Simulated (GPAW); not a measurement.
# V (Im-3m): the V K absorption edge

What does one-electron theory with a core hole give for the V K edge of V (Im-3m)?

Main program and level: GPAW 26.7.0; X-ray absorption from dipole matrix elements to empty bands, plane-wave PAW PBE.

## Step 1: Set-up

It takes space group Im-3m (No. 229, cubic). The conventional cell has a = 3.029 Å, b = 3.029 Å, c = 3.029 Å, α = 90.00°, β = 90.00°, γ = 90.00°. V has 8 V at 2.62 Å nearest.

Coordinates:

```cif
data_structure
_symmetry_space_group_name_H-M 'Im-3m'
_symmetry_Int_Tables_number 229
_cell_length_a 3.0287
_cell_length_b 3.0287
_cell_length_c 3.0287
_cell_angle_alpha 90.000
_cell_angle_beta 90.000
_cell_angle_gamma 90.000
_cell_volume 27.78
loop_
_atom_site_label
_atom_site_type_symbol
_atom_site_symmetry_multiplicity
_atom_site_Wyckoff_symbol
_atom_site_fract_x
_atom_site_fract_y
_atom_site_fract_z
_atom_site_occupancy
V1 V 2 a 0.00000 0.00000 0.00000 1
```

## Step 2: The field without a hole

A plain self-consistent run shows whether there is a gap and which moments survive; both decide the set-up of the core-hole run.

Contents of scf.py:

```python
import numpy as np
from ase import Atoms
from ase.parallel import parprint, paropen
from gpaw import GPAW, PW, FermiDirac, Mixer, MixerDif, setup_paths
from gpaw.test import gen
setup_paths.insert(0, '.')
gen('V', name='nch1s', xcname='PBE', corehole=(1, 0, 0), write_xml=True)
from gpaw.mpi import world
world.barrier()

atoms = Atoms('V',
    cell=[[-1.51435, 1.51435, 1.51435],
     [1.51435, -1.51435, 1.51435],
     [1.51435, 1.51435, -1.51435]],
    scaled_positions=[[0, 0, 0]],
    magmoms=[2.0],
    pbc=True)
atoms.calc = calc = GPAW(legacy_gpaw=True, mode=PW(430, force_complex_dtype=True), xc='PBE', setups={0: 'nch1s'},
    kpts={'size': (11, 11, 11), 'gamma': True}, occupations=FermiDirac(0.05),
    charge=0, mixer=MixerDif(0.05, 8, 50), maxiter=150,
    convergence={'density': 0.0001, 'eigenstates': 1e-6}, txt='scf.txt')
energy = atoms.get_potential_energy() + calc.get_reference_energy()
ef = calc.get_fermi_level()
out = dict(energy=energy, fermi=ef, forces=atoms.get_forces().tolist(), magmoms=atoms.get_magnetic_moments().tolist())
parprint(f'all-electron energy {energy:.4f} eV, Fermi level {ef:.4f} eV')
ev = np.array([[calc.get_eigenvalues(k, s) for k in range(len(calc.get_ibz_k_points()))] for s in range(calc.get_number_of_spins())])
out['homo'], out['lumo'], out['counts'] = ev[ev < ef].max(), ev[ev > ef].min(), sorted(set((ev < ef).sum((0, 2)).tolist()))
out['filled'] = (ev[:, 0] < ef).sum(1).tolist()
import json
with paropen('out.json', 'w') as f:
    json.dump(out, f)
```

The run is started by

```sh
$ OMP_NUM_THREADS=1 mpirun -n 4 gpaw python scf.py
```

Numbers of over 12 decimals in the logs are rounded to 6 here.

The log of the run:

```text
Input parameters:
  convergence: {density: 0.0001,
                eigenstates: 1e-06}
  kpts: {gamma: True,
         size: (11, 11, 11)}
  maxiter: 150
  mixer: {backend: pulay,
          beta: 0.05,
          method: difference,
          nmaxold: 8,
          weight: 50}
  mode: {ecut: 430.0,
         force_complex_dtype: True,
         name: pw}
  occupations: {fixmagmom: False,
                name: fermi-dirac,
                width: 0.05}
  setups: {0: nch1s}
  xc: PBE

Initialize ...

[... PAW data sets ...]

Reference energy: -25820.496054  # eV

Spin-polarized calculation.
Initial magnetic moment: 2.000000

[... convergence settings ...]
Symmetries present (total): 48
  [... symmetry matrices ...]

1331 k-points: 11 x 11 x 11 Monkhorst-Pack grid
56 k-points in the irreducible part of the Brillouin zone
       k-points in crystal coordinates                weights
   0:     0.00000000    0.00000000    0.00000000          1/1331
   1:     0.09090909    0.00000000    0.00000000         12/1331
   2:     0.09090909    0.09090909   -0.09090909          6/1331
   3:     0.18181818    0.00000000   -0.09090909         24/1331
   4:     0.18181818    0.00000000    0.00000000         12/1331
   5:     0.18181818    0.09090909   -0.09090909         24/1331
   6:     0.18181818    0.18181818   -0.18181818          6/1331
   7:     0.27272727   -0.09090909   -0.09090909          8/1331
   8:     0.27272727    0.00000000   -0.09090909         48/1331
   9:     0.27272727    0.00000000    0.00000000         12/1331
          ...
  55:     0.45454545    0.45454545    0.45454545          8/1331

Wave functions: Plane wave expansion
  Cutoff energy: 430.000 eV
  Number of coefficients (min, max): 265, 321
  Pulay-stress correction: 0.000000 eV/Ang^3 (de/decut=0.000000)
  Using FFTW library
  Wavefunction extrapolation:
    Improved wavefunction reuse through dual PAW basis

Occupation numbers: Fermi-Dirac:
  width: 0.0500  # eV

Eigensolver
   Davidson(niter=2)

Densities:
  Coarse grid: 14*14*14 grid
  Fine grid: 28*28*28 grid
  Total Charge: 0.000000

Density mixing:
  Method: difference
  Backend: pulay
  Linear mixing parameter: 0.05
  old densities: 8
  Width of damping distribution: 1.1
  Damping of long wavelength oscillations: 50

[... Hamiltonian set-up ...]
Number of atoms: 1
Number of atomic orbitals: 13
Number of bands in calculation: 13
Number of valence electrons: 13
Bands to converge: occupied

... initialized

Initializing position-dependent things.

Density initialized from atomic densities
Creating initial wave functions:
  13 bands from LCAO basis set

       V

Atomic positions and initial magnetic moments

Positions:
   0 V      0.000000    0.000000    0.000000    ( 0.0000,  0.0000,  2.0000)

Unit cell:
           periodic     x           y           z      points  spacing
  1. axis:    yes   -1.514350    1.514350    1.514350    14     0.1530
  2. axis:    yes    1.514350   -1.514350    1.514350    14     0.1530
  3. axis:    yes    1.514350    1.514350   -1.514350    14     0.1530

  Lengths:   2.622931   2.622931   2.622931
  Angles:  109.471221 109.471221 109.471221

Effective grid spacing dv^(1/3) = 0.1717

iter:   1    -8.433841                   +2.0071
iter:   2    -8.667290   -0.79  -1.44    +1.1663
iter:   3    -8.772293   -0.89  -1.47    +0.4693
iter:   4    -8.576741   -2.48  -1.52    +0.3549
iter:   5    -8.566843   -3.44  -1.71    +0.2410
iter:   6    -8.495026   -2.19  -1.75    +0.1472
iter:   7    -8.489686   -3.36  -3.18    +0.3483
iter:   8    -8.497414   -3.00  -3.10    +0.0160
iter:   9    -8.497165   -4.27  -2.92    -0.0054
iter:  10    -8.496730c  -4.66  -3.01    -0.0017
iter:  11    -8.496734c  -6.46c -3.51    +0.0008
iter:  12    -8.496724c  -7.07c -3.53    +0.0001
iter:  13    -8.496720c  -7.74c -3.62    -0.0000
iter:  14    -8.496721c  -8.85c -3.67    -0.0001
iter:  15    -8.496718c  -7.92c -3.65    -0.0001
iter:  16    -8.496700c  -6.35c -3.72    +0.0000
iter:  17    -8.496700c  -8.16c -5.32c   +0.0000

Converged after 17 iterations.

Dipole moment: (0.000000, 0.000000, -0.000000) |e|*Ang

Total magnetic moment: (0.000000, 0.000000, 0.000008)
Local magnetic moments:
   0 V  ( 0.000000,  0.000000,  0.000007)

Energy contributions relative to reference atoms: (reference = -25820.496054)

Kinetic:         -3.483094
Potential:       +2.352189
External:        +0.000000
XC:              -7.508361
Entropy (-ST):   -0.015424
Local:           +0.150280
SIC:             +0.000000
--------------------------
Free energy:     -8.504412
Extrapolated:    -8.496700

Spin contamination: 0.000000 electrons
Showing only first 2 kpts
                      Up                     Down
 Kpt  Band  Eigenvalues  Occupancy  Eigenvalues  Occupancy
  0     4      2.62656    1.00000      2.62657    1.00000
  0     5      9.52523    0.00025      9.52524    0.00025
  0     6      9.52523    0.00025      9.52524    0.00025
  0     7      9.52523    0.00025      9.52524    0.00025

  1     4      2.94562    1.00000      2.94562    1.00000
  1     5      9.39474    0.00336      9.39475    0.00336
  1     6      9.49230    0.00048      9.49231    0.00048
  1     7      9.75229    0.00000      9.75230    0.00000

Fermi level: 9.11009

No gap
No difference between direct/indirect transitions

Forces in eV/Ang:
  0 V     0.00000   -0.00000    0.00000
Scalar-relativistic atomic PBE calculation for V (Vanadium, Z=23)
Core hole in 1s state (1s occupation: 2.0)
600 radial gridpoints.
|------------------------------------------------|
|------------------------------------------------|
[... the atom generator's iteration count ...]

Energy contributions:
-------------------------
Kinetic:     +957.505807
XC:           -45.108476
Potential:  -1861.283067
-------------------------
Total:       -948.885736

state      eigenvalue         ekin         rmax
-----------------------------------------------
1s^2.0 :  -197.094281   258.942556        0.044
2s^2.0 :   -22.142695    45.546904        0.256
2p^6.0 :   -18.491171    44.230186        0.208
3s^2.0 :    -2.580628     9.509457        0.820
3p^6.0 :    -1.618558     8.138943        0.845
3d^3.0 :    -0.189773     4.486377        0.893
4s^2.0 :    -0.172778     0.917037        2.762
4p^0.0 :    -0.053074     0.461306        3.649
-----------------------------------------------
(units: Bohr and Hartree)

Generating PAW setup
Kinetic energy of the core from tauc = 879.636108
Cutoffs:
rc(s)=2.370
rc(p)=2.420
rc(d)=2.210
rc(vbar)=2.310
rc(comp)=2.240
rc(nct)=2.420

Kinetic energy of the core states: 874.360035
Charge: 0.0
Core electrons: 10.0
Valence electrons: 13.0
Pseudo-core charge: 0.000000
Shape function alpha=1.993
Pseudo-electron charge 4.795866
state    eigenvalue         norm
--------------------------------
3s(2) :    -2.580628     0.231068
4s(2) :    -0.172778     1.004028
3p(6) :    -1.618558     0.168453
4p(0) :    -0.053074     0.990430
3d(3) :    -0.189773     0.438318
*d    :     0.810227
--------------------------------

Diagonalizing with gridspacing h=0.050

state   all-electron     PAW
-------------------------------
3s:      -2.580628    -2.580982
3p:      -1.618558    -1.619440
3d:      -0.189773    -0.190347
*f:                    0.065664
-------------------------------
all-electron energy -25828.9928 eV, Fermi level 9.1101 eV
```

It took 6 s on 4 MPI ranks of Arm Neoverse V2, shared host; peak memory 0.2 GiB.

The mesh shows no gap, so the system is treated as a metal and the core electron is put at the Fermi level (neutral cell).

## Step 3: Spectrum without a core hole, V atom 1

This cheap baseline ignores the attraction of the hole: it shows the absorber's empty states as they are in the ground state. The data set with a hole of occupation 0 only carries the core orbital.

The absorber has 8 V at 2.62 Å and 6 V at 3.03 Å (cube and octahedron, as in bcc, site symmetry m-3m).

Contents of xas.py:

```python
import numpy as np
from ase import Atoms
from ase.parallel import parprint, paropen
from gpaw import GPAW, PW, FermiDirac, Mixer, MixerDif, setup_paths
from gpaw.test import gen
setup_paths.insert(0, '.')
gen('V', name='nch1s', xcname='PBE', corehole=(1, 0, 0), write_xml=True)
from gpaw.mpi import world
world.barrier()

atoms = Atoms('V',
    cell=[[-1.51435, 1.51435, 1.51435],
     [1.51435, -1.51435, 1.51435],
     [1.51435, 1.51435, -1.51435]],
    scaled_positions=[[0, 0, 0]],
    magmoms=[2.0],
    pbc=True)
atoms.calc = calc = GPAW(legacy_gpaw=True, mode=PW(430, force_complex_dtype=True), xc='PBE', setups={0: 'nch1s'},
    kpts={'size': (16, 16, 16), 'gamma': True}, occupations=FermiDirac(0.1),
    charge=0, mixer=MixerDif(0.05, 8, 50), maxiter=150,
    convergence={'density': 0.0001, 'eigenstates': 1e-6}, txt='scf.txt')
energy = atoms.get_potential_energy() + calc.get_reference_energy()
ef = calc.get_fermi_level()
out = dict(energy=energy, fermi=ef, forces=atoms.get_forces().tolist(), magmoms=atoms.get_magnetic_moments().tolist())
parprint(f'all-electron energy {energy:.4f} eV, Fermi level {ef:.4f} eV')
ev = np.array([[calc.get_eigenvalues(k, s) for k in range(len(calc.get_ibz_k_points()))] for s in range(calc.get_number_of_spins())])
out['homo'], out['lumo'], out['counts'] = ev[ev < ef].max(), ev[ev > ef].min(), sorted(set((ev < ef).sum((0, 2)).tolist()))
out['filled'] = (ev[:, 0] < ef).sum(1).tolist()

from ase.units import Ha
from gpaw.xas import dipole_matrix_elements
nb = int(calc.get_number_of_electrons() / 2) + 17
top = nb
nscf = calc.fixed_density(kpts={'size': (8, 8, 8), 'gamma': True},
    convergence={'eigenstates': 1.0}, txt='nscf.txt')
nscf.diagonalize_full_hamiltonian(nbands=nb)
cell = atoms.cell.array
ops = [cell.T @ U.T @ np.linalg.inv(cell.T) for U in nscf.wfs.kd.symmetry.op_scc]
E = np.arange(-25, 34, 0.1)
fwhm = np.interp(E, [4, 25], [1.01, 3.5])
Y, X, zero, highest = 0, 0, 1e9, 1e9
for spin in range(nscf.get_number_of_spins()):
    wfs = nscf.wfs
    A = dipole_matrix_elements(wfs.setups[0])
    eps = np.zeros((wfs.kd.nibzkpts, nb))
    d = np.zeros((3, A.shape[1], wfs.kd.nibzkpts, nb), complex)
    for kpt in wfs.kpt_u:
        if kpt.s == spin and 0 in kpt.P_ani:
            eps[kpt.k] = kpt.eps_n * Ha
            d[:, :, kpt.k] = (kpt.weight * wfs.nspins / 2) ** 0.5 * np.inner(A, kpt.P_ani[0])
    world.sum(eps)
    world.sum(d)
    T = np.einsum('amkn,bmkn->abkn', d, d.conj()).real
    T = sum(np.einsum('ai,ijkn,bj->abkn', R, T, R) for R in ops) / len(ops)
    empty = eps > ef
    zero, highest = min(zero, eps[empty].min()), min(highest, eps[:, top - 1].min())
    lines = [(eps, T, empty)] if spin == 0 else lines + [(eps, T, empty)]
for eps, T, empty in lines:
    f = np.einsum('aakn->akn', T).reshape(3, -1)
    x = eps.ravel() - zero
    w = np.interp(x, E, fwhm) / 2.35482
    g = np.exp(-0.5 * ((E[:, None] - x) / w) ** 2) / (w * (2 * np.pi) ** 0.5)
    Y = Y + (f * empty.ravel()) @ g.T
    X = X + (f * ~empty.ravel()) @ g.T
out.update(E=E.round(2).tolist(), xas=Y.tolist(), xes=X.tolist(), zero=zero, valid=highest - zero, nk=len(eps), nb=nb)
for i in range(0, len(E), 10):
    parprint(f'{E[i]:7.2f}', *(f'{v:10.3e}' for v in Y[:, i]))
import json
with paropen('out.json', 'w') as f:
    json.dump(out, f)
```

The run is started by

```sh
$ OMP_NUM_THREADS=1 mpirun -n 4 gpaw python xas.py
```

The log of the run:

```text
Input parameters:
  convergence: {density: 0.0001,
                eigenstates: 1e-06}
  kpts: {gamma: True,
         size: (16, 16, 16)}
  maxiter: 150
  mixer: {backend: pulay,
          beta: 0.05,
          method: difference,
          nmaxold: 8,
          weight: 50}
  mode: {ecut: 430.0,
         force_complex_dtype: True,
         name: pw}
  occupations: {fixmagmom: False,
                name: fermi-dirac,
[...]
3s:      -2.580628    -2.580982
3p:      -1.618558    -1.619440
3d:      -0.189773    -0.190347
*f:                    0.065664
-------------------------------
all-electron energy -25828.9932 eV, Fermi level 9.1454 eV
 -25.00 2.650e-254 2.650e-254 2.650e-254
 -24.00 1.512e-244 1.512e-244 1.512e-244
 -23.00 5.502e-235 5.502e-235 5.502e-235
 -22.00 1.279e-225 1.279e-225 1.279e-225
[...]
32.00  7.427e-07  7.427e-07  7.427e-07
  33.00  8.008e-07  8.008e-07  8.008e-07
[key lines of the parts left out:]
Converged after 9 iterations.
Dipole moment: (0.000000, 0.000000, 0.000000) |e|*Ang
Free energy:     -8.527245
Fermi level: 9.14540
```

Wall time 9 s (4 MPI ranks); peak memory 0.21 GiB.

The V K spectrum, V atom 1, no core hole (energy from the lowest empty level; intensity scaled to a mean of 1 over the first 20 eV):

| E (eV) | intensity |
| --- | --- |
| -2.0 | 0.00 |
| -1.5 | 0.00 |
| -1.0 | 0.02 |
| -0.5 | 0.23 |
| 0.0 | 0.88 |
| 0.5 | 1.05 |
| 1.0 | 0.55 |
| 1.5 | 0.40 |
| 2.0 | 0.34 |
| 2.5 | 0.36 |
| 3.0 | 0.48 |
| 3.5 | 0.44 |
| 4.0 | 0.41 |
| 4.5 | 0.69 |
| 5.0 | 0.79 |
| 5.5 | 0.70 |
| 6.0 | 0.67 |
| 6.5 | 0.71 |
| 7.0 | 0.81 |
| 7.5 | 0.69 |
| 8.0 | 0.45 |
| 8.5 | 0.42 |
| 9.0 | 0.57 |
| 9.5 | 0.74 |
| 10.0 | 0.92 |
| 10.5 | 1.12 |
| 11.0 | 1.29 |
| 11.5 | 1.35 |
| 12.0 | 1.32 |
| 12.5 | 1.27 |
| 13.0 | 1.28 |
| 13.5 | 1.35 |
| 14.0 | 1.45 |
| 14.5 | 1.50 |
| 15.0 | 1.46 |
| 15.5 | 1.37 |
| 16.0 | 1.28 |
| 16.5 | 1.26 |
| 17.0 | 1.33 |
| 17.5 | 1.48 |
| 18.0 | 1.63 |
| 18.5 | 1.71 |
| 19.0 | 1.68 |
| 19.5 | 1.54 |
| 20.0 | 1.36 |
| 20.5 | 1.16 |
| 21.0 | 1.01 |
| 21.5 | 0.90 |
| 22.0 | 0.85 |
| 22.5 | 0.84 |
| 23.0 | 0.86 |
| 23.5 | 0.88 |
| 24.0 | 0.91 |
| 24.5 | 0.96 |
| 25.0 | 1.02 |
| 25.5 | 1.08 |
| 26.0 | 1.15 |
| 26.5 | 1.20 |
| 27.0 | 1.21 |
| 27.5 | 1.20 |
| 28.0 | 1.16 |
| 28.5 | 1.11 |
| 29.0 | 1.05 |
| 29.5 | 1.00 |
| 30.0 | 0.97 |
| 30.5 | 0.95 |
| 31.0 | 0.94 |
| 31.5 | 0.95 |
| 32.0 | 0.98 |

Main maxima below 30 eV (height): 0.3 eV (1.11), 7.0 eV (0.81), 11.5 eV (1.35), 14.5 eV (1.50), 18.6 eV (1.72) and 27.0 eV (1.21). A K edge sees empty p states, which here mix into the lowest empty bands, so that weight starts at the zero.

The same matrix elements for filled bands give the V K emission of V atom 1 (ground-state approximation; energy from the lowest empty level, largest value 1):

| E (eV) | emission |
| --- | --- |
| -24.00 | 0.00 |
| -23.25 | 0.00 |
| -22.50 | 0.00 |
| -21.75 | 0.00 |
| -21.00 | 0.00 |
| -20.25 | 0.00 |
| -19.50 | 0.00 |
| -18.75 | 0.00 |
| -18.00 | 0.00 |
| -17.25 | 0.00 |
| -16.50 | 0.00 |
| -15.75 | 0.00 |
| -15.00 | 0.00 |
| -14.25 | 0.00 |
| -13.50 | 0.00 |
| -12.75 | 0.00 |
| -12.00 | 0.00 |
| -11.25 | 0.00 |
| -10.50 | 0.00 |
| -9.75 | 0.00 |
| -9.00 | 0.00 |
| -8.25 | 0.00 |
| -7.50 | 0.00 |
| -6.75 | 0.00 |
| -6.00 | 0.02 |
| -5.25 | 0.06 |
| -4.50 | 0.13 |
| -3.75 | 0.24 |
| -3.00 | 0.44 |
| -2.25 | 0.61 |
| -1.50 | 0.64 |
| -0.75 | 1.00 |
| 0.00 | 0.53 |
| 0.75 | 0.04 |
| 1.50 | 0.00 |
| 2.25 | 0.00 |
| 3.00 | 0.00 |

Emission maxima: -0.6 eV (1.00).

## Step 4: Reference energy of the supercell

The photon energy needs a difference of total energies, so the cell and mesh of the coming hole run are first run without a hole.

scf.py: that of step 2 with these lines changed.

```diff
@@ -10,11 +10,25 @@
 
-atoms = Atoms('V',
-    cell=[[-1.51435, 1.51435, 1.51435],
-     [1.51435, -1.51435, 1.51435],
-     [1.51435, 1.51435, -1.51435]],
-    scaled_positions=[[0, 0, 0]],
-    magmoms=[2.0],
+atoms = Atoms('V15',
+    cell=[[-1.51435, -4.54305, -4.54305],
+     [-4.54305, 1.51435, 4.54305],
+     [1.51435, 4.54305, -4.54305]],
+    scaled_positions=[[0, 0, 0],
+     [0.26666667, 0.4, 0.46666667],
+     [0.33333333, 0, 0.33333333],
+     [0.53333333, 0.8, 0.93333333],
+     [0.4, 0.6, 0.2],
+     [0.13333333, 0.2, 0.73333333],
+     [0.2, 0.8, 0.6],
+     [0.6, 0.4, 0.8],
+     [0.46666667, 0.2, 0.06666667],
+     [0.06666667, 0.6, 0.86666667],
+     [0.66666667, 0, 0.66666667],
+     [0.73333333, 0.6, 0.53333333],
+     [0.8, 0.2, 0.4],
+     [0.86666667, 0.8, 0.26666667],
+     [0.93333333, 0.4, 0.13333333]],
+    magmoms=[2.0, 2.0, 2.0, 2.0, 2.0, 2.0, 2.0, 2.0, 2.0, 2.0, 2.0, 2.0, 2.0, 2.0, 2.0],
     pbc=True)
 atoms.calc = calc = GPAW(legacy_gpaw=True, mode=PW(430, force_complex_dtype=True), xc='PBE', setups={0: 'nch1s'},
-    kpts={'size': (11, 11, 11), 'gamma': True}, occupations=FermiDirac(0.05),
+    kpts={'size': (4, 4, 4), 'gamma': True}, occupations=FermiDirac(0.1),
     charge=0, mixer=MixerDif(0.05, 8, 50), maxiter=150,
```

The run is started by

```sh
$ OMP_NUM_THREADS=1 mpirun -n 4 gpaw python scf.py
```

The log of the run:

```text
Input parameters:
  convergence: {density: 0.0001,
                eigenstates: 1e-06}
  kpts: {gamma: True,
         size: (4, 4, 4)}
  maxiter: 150
  mixer: {backend: pulay,
          beta: 0.05,
          method: difference,
          nmaxold: 8,
          weight: 50}
  mode: {ecut: 430.0,
         force_complex_dtype: True,
         name: pw}
  occupations: {fixmagmom: False,
                name: fermi-dirac,
[...]
4s(2) :    -0.172778     1.004028
3p(6) :    -1.618558     0.168453
4p(0) :    -0.053074     0.990430
3d(3) :    -0.189773     0.438318
*d    :     0.810227
--------------------------------

Diagonalizing with gridspacing h=0.050

state   all-electron     PAW
-------------------------------
3s:      -2.580628    -2.580982
3p:      -1.618558    -1.619440
3d:      -0.189773    -0.190347
*f:                    0.065664
-------------------------------
all-electron energy -387434.9521 eV, Fermi level 9.1335 eV
[key lines of the parts left out:]
Converged after 24 iterations.
Dipole moment: (0.000000, 0.000000, -0.000000) |e|*Ang
Free energy:   -127.954223
Fermi level: 9.13347
```

Run time: 4.2 min. Hardware: 4 MPI ranks; peak memory 0.7 GiB; 17 min of CPU time.

Reference energy: -387434.952 eV with the cores included.

[end of part 1 of 3]

[Banner, clock and machine lines of the logs are left out without a mark of their own.]

[Logs are printed without paths, hosts, clocks, repeated set-up lines and the standing remarks that a program may print on its own settings, such as how far it seeks lower states.]

[Hosts, paths, dates, database ids (printed as entryN), source tags and the programs' standing remarks are cut or masked in the printed files.]

[Lists of maxima count a maximum above −3 eV only where it reaches 4 % of the highest in the window and stands out from its surroundings by 2 % of it (1.5 % where it reaches 55 %); shoulders and weaker maxima are passed over, and of the rest the first, up to two pre-edge ones and the few strongest are named.]
